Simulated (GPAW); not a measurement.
# Polarising 1T-IrO2 monolayer with a field along the normal

The dipole of the cell at several fields, atoms fixed. What does the strongest field give, and what length does the slope stand for?

How it was computed: GPAW 26.7.0, plane waves (500 eV), PAW setups, PBE, 12×12 mesh, a dipole layer in the vacuum; geometry relaxed without an applied field with GPAW. The cell's area is 8.36 Å², and e/ε0 = 180.95 V Å.

The runs, one held back:

```
field (V/Å)  dipole (e Å)
       −0.2       −0.0274
       −0.1       −0.0137
      −0.05       −0.0068
       0.05        0.0068
        0.1        0.0137
        0.2        0.0274
        0.3             ?
```

Q: What is the dipole at 0.3 V/Å?

Worked answer. A line through the 6 points has the slope α = 0.137 e Å per V/Å and the intercept p₀ = 0.0000 e Å (r.m.s. residual 2.8e−05). At 0.3 V/Å it gives p = 0.0000 + 0.137 × 0.3 = 0.0411 e Å; the run gives 0.0411 e Å, so the response stays linear to 0.0 % of the induced part. Dividing by ε0 and the area: α/(ε0 A) = 0.137 × 180.95 / 8.36 = 2.96 Å, against 1.84 Å between the outer nuclei.

**Limits.** This is the electronic response alone; ions that move would add to it in polar layers. No run was spin-polarised, so magnetic states weren't tested. Spin-orbit coupling is left out, which matters for the heavier atoms here.

Measured cost of this study's runs, whether or not they are used above (GPAW, PBE, IrO2, 3 atoms, k-mesh 12×12), all on 1 thread of Intel Xeon at 2.60GHz (Ice Lake), shared host:

| run | cutoff | runs | wall time |
| --- | --- | --- | --- |
| relaxation | 600 eV | 1 | 5.1 min |
| whole script | 500 eV | 8 | 28 s to 1.7 min each |

[Logs are printed without paths, hosts, clocks, repeated set-up lines and the standing remarks that a program may print on its own settings, such as how far it seeks lower states.]
